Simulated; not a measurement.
# Si on Au(111): change of the work function, part 2 of 2

Wanted: Δφ(θ) for Si/Au(111), starting from the fcc site.

Plane-wave DFT, r2SCAN, built-in PAW (the session's first sound run).

So far, work function, upper face (eV): step 2 (the clean slab) 5.14; step 3 (17 atoms, coverage 0.25 ML, cell 2x2) 5.04; step 4 (18 atoms, coverage 0.5 ML, cell 2x2) 4.98; step 5 (5 atoms, coverage 1 ML, cell 1x1) 4.81.

### Step 6. Work function against coverage

This step: plane-wave DFT, r2SCAN, built-in PAW; work function against coverage.

The runs are now put side by side.

This step gave:

| Property | Result |
| --- | --- |
| work function of the clean face | 5.143 eV |
| largest change of the work function | -0.3296 eV |

The work function of the covered face by coverage:

| coverage (adsorbates/nm²) | work function of the covered face (eV) |
| --- | --- |
| 0.00 | 5.14 |
| 3.47 | 5.04 |
| 6.94 | 4.98 |
| 13.87 | 4.81 |

The dipole per adsorbate comes from the change of the cell's dipole. Coverage, by row:

| coverage (1/nm²) | coverage (ML) | work function (eV) | change (eV) | dipole per adsorbate, positive end outwards (debye) | mean height of the added atoms over the highest substrate atom (Å) |
| --- | --- | --- | --- | --- | --- |
| 3.468 | 0.25 | 5.04 | -0.1033 | 0.199 | 1.679 |
| 6.937 | 0.5 | 4.979 | -0.164 | 0.101 | 0.7128 |
| 13.87 | 1 | 4.813 | -0.3296 | 0.074 | 2.094 |

### Step 7. The 0.25 ML cell at another level of theory, cutoff 420 eV, functional PBEsol

This step: plane-wave DFT, PBEsol, built-in PAW.

System of this step: Si/Au(111). The cell holds 17 atoms: 16 Au and 1 Si. Cell: a = 5.770 Å, b = 5.770 Å, c = 27.179 Å, α = 90.0°, β = 90.0°, γ = 60.0°. Vacuum lies along c.

The geometry is kept and the functional is PBEsol; other changes against the main runs: cutoff 500 → 420.

input.yaml reads:

```yaml
crystal:
  lattice:
    - [5.7699913344, 0.0, 0.0]
    - [2.8849956672, 4.9969590752, 0.0]
    - [0.0, 0.0, 27.1785518648]
  atoms:
    - { symbol: Au, position: [0.0, 0.0, 0.331143471] }
    - { symbol: Au, position: [0.1666666667, 0.1666666667, 0.4178143543] }
    - { symbol: Au, position: [0.3333230565, 0.3333230565, 0.5062301708] }
    - { symbol: Au, position: [-0.0046457893, -0.0046457893, 0.5978455798] }
    - { symbol: Au, position: [0.0, 0.5, 0.331143471] }
    - { symbol: Au, position: [0.1666666667, 0.6666666667, 0.4178143543] }
    - { symbol: Au, position: [0.3333230565, 0.833353887, 0.5062301708] }
    - { symbol: Au, position: [-0.0046457893, 0.5092915786, 0.5978455798] }
    - { symbol: Au, position: [0.5, 0.0, 0.331143471] }
    - { symbol: Au, position: [0.6666666667, 0.1666666667, 0.4178143543] }
    - { symbol: Au, position: [0.833353887, 0.3333230565, 0.5062301708] }
    - { symbol: Au, position: [0.5092915786, -0.0046457893, 0.5978455798] }
    - { symbol: Au, position: [0.5, 0.5, 0.331143471] }
    - { symbol: Au, position: [0.6666666667, 0.6666666667, 0.4178143543] }
    - { symbol: Au, position: [0.8333333333, 0.8333333333, 0.5069830601] }
    - { symbol: Au, position: [0.5, 0.5, 0.5973019158] }
    - { symbol: Si, position: [0.1666666667, 0.1666666667, 0.6596284284] }
kpoints:
  mp_grid: { grid: [6, 6, 1] }
hamiltonian:
  xc: pbesol
scf:
  occupations: { method: fermi_dirac, width: 0.1 }
  convergence: { dr2_threshold: 1.0e-08 }
efield:
  axis: 3
  dipole_correction: true
  ramp_position: 0.97
  ramp_width: 0.06
output:
  write_potential: true
  write_density: true
  volumetric_format: npy
```

On the command line:

```console
$ dft run input.yaml --threads 4 --pin off --max-ram 12288MiB --backend cpu --events-out ev --progress --plain --runs-dir out
```

Wall time 48 s (4 threads of Arm Neoverse V1, shared host); peak memory 3.1 GiB; 3.1 min of CPU time.

This step gave:

```
energy at zero smearing        : -208731.0508 eV
work function, upper face      : 4.934 eV
work function, lower face      : 5.364 eV
dipole along the normal        : 0.06846 e·Å
step between the vacuum levels : -0.4297 eV
```

The work function comes to 4.93 eV, -0.11 eV from the first level.

### Step 8. The 0.25 ML cell at another level of theory, cutoff 420 eV, functional LDA

This step: plane-wave DFT, LDA, built-in PAW.

The geometry is kept and the functional is LDA; other changes against the main runs: cutoff 500 → 420.

input.yaml, as its differences from that of step 7:

```diff
@@ -26,3 +26,3 @@
 hamiltonian:
-  xc: pbesol
+  xc: lda
 scf:
```

Elapsed: 49 s, on 4 threads; peak memory 3.1 GiB.

This step gave:

* energy at zero smearing: -206443.1676 eV
* work function, upper face: 5.086 eV
* work function, lower face: 5.641 eV
* dipole along the normal: 0.08838 e·Å
* step between the vacuum levels: -0.5547 eV

The work function comes to 5.09 eV, +0.05 eV from the first level.

### Step 9. The 0.25 ML cell at another level of theory, cutoff 750 eV, functional PBE

This step: plane-wave DFT, PBE, JTH PAW.

The geometry is kept and the functional is PBE; other changes against the main runs: JTH PAW files and cutoff 500 → 750.

input.yaml, as its differences from that of step 8:

```diff
@@ -26,3 +26,4 @@
 hamiltonian:
-  xc: lda
+  xc: pbe
+  pseudopotentials: { kind: paw, source: jth }
 scf:
```

Wall time 84 s (4 threads); peak memory 4.9 GiB; 5.5 min of CPU time.

The work function comes to 4.90 eV, -0.14 eV from the first level.

### Step 10. The series together

Times are for 4 threads of Arm Neoverse V1, shared host. The runs compared:

| no. | functional | work function, upper face (eV) | dipole along the normal (e·Å) | time | memory (GiB) |
| --- | --- | --- | --- | --- | --- |
| 1 | pbesol | 4.934 | 0.06846 | 48 s | 3.1 |
| 2 | lda | 5.086 | 0.08838 | 49 s | 3.1 |
| 3 | pbe | 4.899 | 0.05256 | 84 s | 4.9 |

### Step 11. The same run with other settings

This step: plane-wave DFT, r2SCAN, built-in PAW.

System of this step: Si/Au(111). The cell holds 5 atoms: 4 Au and 1 Si. Cell: a = 2.885 Å, b = 2.885 Å, c = 27.179 Å, α = 90.0°, β = 90.0°, γ = 60.0°. Vacuum lies along c.

An input spoilt on purpose, to show how the run answers: it repeats the earlier run at 1 ML with efield.amplitude to 1.5, and scf.max_iter set to 75.

input.yaml reads:

```yaml
crystal:
  lattice:
    - [2.8849956672, 0.0, 0.0]
    - [1.4424978336, 2.4984795376, 0.0]
    - [0.0, 0.0, 27.1785518648]
  atoms:
    - { symbol: Au, position: [0.0, 0.0, 0.331143471] }
    - { symbol: Au, position: [0.3333333333, 0.3333333333, 0.4178143543] }
    - { symbol: Au, position: [0.6666666667, 0.6666666667, 0.5057298661] }
    - { symbol: Au, position: [0.0, 0.0, 0.5957134081] }
    - { symbol: Si, position: [0.3333333333, 0.3333333333, 0.668856529] }
kpoints:
  mp_grid: { grid: [12, 12, 1] }
hamiltonian:
  xc: r2scan
scf:
  occupations: { method: fermi_dirac, width: 0.1 }
  convergence: { dr2_threshold: 1.0e-08 }
  max_iter: 75
efield:
  axis: 3
  dipole_correction: true
  ramp_position: 0.97
  ramp_width: 0.06
  amplitude: 1.5
relax:
  f_tol: 0.02
  max_steps: 60
  constraints: [{ sites: [0, 1] }]
output:
  bader: true
  write_potential: true
  write_density: true
  volumetric_format: npy
```

Wall time 66 s (4 threads); peak memory 0.98 GiB.

| quantity | this run | earlier run | difference |
| --- | --- | --- | --- |
| dipole along the normal (e·Å) | 0.7607 | 0.01355 | 0.75 |

The applied field differs between the two, so the dipoles differ in any case.

In so strong a field the program warns of density in the ramp of the sawtooth; these numbers are not the system's.

### Step 12. Varying the input

System of this step: Au(111). The cell holds 4 atoms: 4 Au. Its edges and angles: a = 2.885 Å, b = 2.885 Å, c = 25.067 Å, α = 90.0°, β = 90.0°, γ = 60.0°. Vacuum lies along c.

An input spoilt on purpose, to show how the run answers: it repeats the earlier run at 0 ML with efield.ramp_width from 0.06 to 0.9, and scf.max_iter set to 80.

input.yaml reads:

```yaml
crystal:
  lattice:
    - [2.8849956672, 0.0, 0.0]
    - [1.4424978336, 2.4984795376, 0.0]
    - [0.0, 0.0, 25.0667672949]
  atoms:
    - { symbol: Au, position: [0.0, 0.0, 0.3590411118] }
    - { symbol: Au, position: [0.3333333333, 0.3333333333, 0.4530137039] }
    - { symbol: Au, position: [0.6666666667, 0.6666666667, 0.5469862961] }
    - { symbol: Au, position: [0.0, 0.0, 0.6409588882] }
kpoints:
  mp_grid: { grid: [12, 12, 1] }
hamiltonian:
  xc: r2scan
scf:
  occupations: { method: fermi_dirac, width: 0.1 }
  convergence: { dr2_threshold: 1.0e-08 }
  max_iter: 80
efield:
  axis: 3
  dipole_correction: true
  ramp_position: 0.97
  ramp_width: 0.9
relax:
  f_tol: 0.02
  max_steps: 60
  constraints: [{ sites: [0, 1] }]
output:
  write_potential: true
  write_density: true
  volumetric_format: npy
```

Run time: 0.3 s. Hardware: 4 threads; peak memory 0.33 GiB.

The input was rejected at the start.

The program's message: “Error: efield: ion 0 (Au) at fractional coordinate 0.3590 along the field axis lies inside the sawtooth ramp with 2 of the planes that the density is read on at each end, [0.9596, 0.8804] — the ramp m …”

The fault put into the input: a ramp so wide that it reaches the atoms.

### Step 13. Outcome

| Item | Value |
| --- | --- |
| work function of the clean face | 5.14 eV |
| work function at 0.25 ML | 5.04 eV |
| work function at 0.5 ML | 4.98 eV |
| work function at 1 ML | 4.81 eV |
| dipole per adsorbate at 0.25 ML, positive end outwards | 0.20 D |

In words: At the lowest coverage Si changes the work function of Au(111) by under 0.15 eV, within the error of so thin a slab; the largest change, -0.33 eV, comes at higher coverage. The slab has 4 layers, at the tabulated experimental lattice constant, one starting site was run, and quantum-size effects of a slab this thin can reach one or two tenths of an eV.

[Logs are printed without paths, hosts, clocks, repeated set-up lines and the standing remarks that a program may print on its own settings, such as how far it seeks lower states.]

[Hosts, paths, dates, database ids (printed as entryN), source tags and the programs' standing remarks are cut or masked in the printed files.]

[Maps of the electrostatic potential energy from the program leave out the sawtooth potential of an applied field or a dipole correction, so their vacuum need not be flat; planar profiles and work functions include it.]
